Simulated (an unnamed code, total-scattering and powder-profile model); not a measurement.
**One structure, several PDFs: ScMn2Ni2Ge**

Space group Cmmm (no. 65), a = 4.8649 Å, b = 8.3730 Å, c = 4.0081 Å.

```csv
site,atom,x,y,z
2c,Ge,1/2,0,1/2
4f,Ni,1/4,1/4,1/2
4i,Mn,1/2,0.8294,0
2a,Sc,0,0,0
```

A made-up structure: cell and coordinates come from a PBEsol relaxation of a made-up starting structure.

G(r) = 4πr[ρ(r) − ρ₀] is calculated in real space: each pair gives a Gaussian of variance (Ui + Uj)(1 − δ₂/r² + Qbroad²r²) and weight bi bj/⟨b⟩², damped by exp(−(Qdamp r)²/2) and cut at Qmax. Base settings: X-ray weights (bi = Z), Uiso Ge 0.0053, Ni 0.0046, Mn 0.0053, Sc 0.0049 Å², Qmax 20 Å⁻¹, Qdamp 0.04 Å⁻¹, Qbroad 0.01 Å⁻¹, δ₂ 1 Å², r up to 20.0 Å.

Maxima of clear prominence from the shortest distance on (24 at most), r in Å (G in Å⁻²): 2.44 (8.7), 2.81 (0.9), 3.15 (1.8), 4.19 (6.3), 4.78 (5.9), 5.44 (1.1), 6.35 (8.3), 7.46 (1.6), 7.98 (-0.8), 8.42 (5.3), 9.35 (5.3), 9.74 (-0.5), 10.86 (2.8), 11.22 (0.7), 11.78 (1.1), 12.22 (-0.5), 12.81 (4.3), 13.50 (5.3), 14.04 (-0.1), 14.68 (5.1), 15.68 (-0.7), 16.01 (0.1), 16.36 (-1.0), 16.74 (2.1).

Change: Uiso to Ge 0.0106, Ni 0.0092, Mn 0.0106, Sc 0.0098.

Maxima: 2.44 (6.1), 3.13 (0.6), 4.19 (4.0), 4.77 (4.6), 5.46 (0.0), 6.36 (6.1), 7.45 (0.8), 8.45 (3.4), 9.36 (3.1), 10.83 (2.0), 11.74 (0.6), 12.76 (3.4), 13.48 (4.0), 14.01 (-1.5), 14.72 (4.0), 15.99 (-0.6), 17.52 (2.4), 18.83 (3.2). Against the base, the maximum nearest 2.44 Å goes from 8.7 to 6.1 Å⁻² (shells may merge or split there), the r.m.s. of G beyond 14.0 Å goes from 2.40 to 1.94, the largest change of G is -2.6 Å⁻², at 2.5 Å and the ripple well below the shortest distance goes from 0.08 to 0.01. Widths go as √(Ui + Uj), so peaks sink and close shells merge.

Change: Uiso to Ge 0.0212, Ni 0.0184, Mn 0.0212, Sc 0.0196.

Maxima: 2.45 (4.0), 4.20 (2.2), 4.76 (2.9), 5.49 (-0.9), 6.37 (3.9), 7.41 (0.2), 8.50 (2.3), 9.38 (1.5), 10.79 (1.6), 11.73 (-0.1), 12.75 (2.1), 13.48 (2.5), 14.79 (3.0), 17.43 (1.7), 18.90 (2.1). Against the base, the maximum nearest 2.44 Å goes from 8.7 to 4.0 Å⁻² (shells may merge or split there), the r.m.s. of G beyond 14.0 Å goes from 2.40 to 1.55, the largest change of G is -4.7 Å⁻², at 2.5 Å and the ripple well below the shortest distance goes from 0.08 to 0.01. Widths go as √(Ui + Uj), so peaks sink and close shells merge.

Measured cost of a run of the study that this comes from (unnamed code, cell relaxation, PBEsol, spin-polarised, ScMn2Ni2Ge, 6 atoms, k-mesh 6×6×7, cutoff 420 eV): 1.8 min on 4 threads of Arm Neoverse V1, shared host.

[Logs are printed without paths, hosts, clocks, repeated set-up lines and the standing remarks that a program may print on its own settings, such as how far it seeks lower states.]

[A formula made up here can match a known compound.]
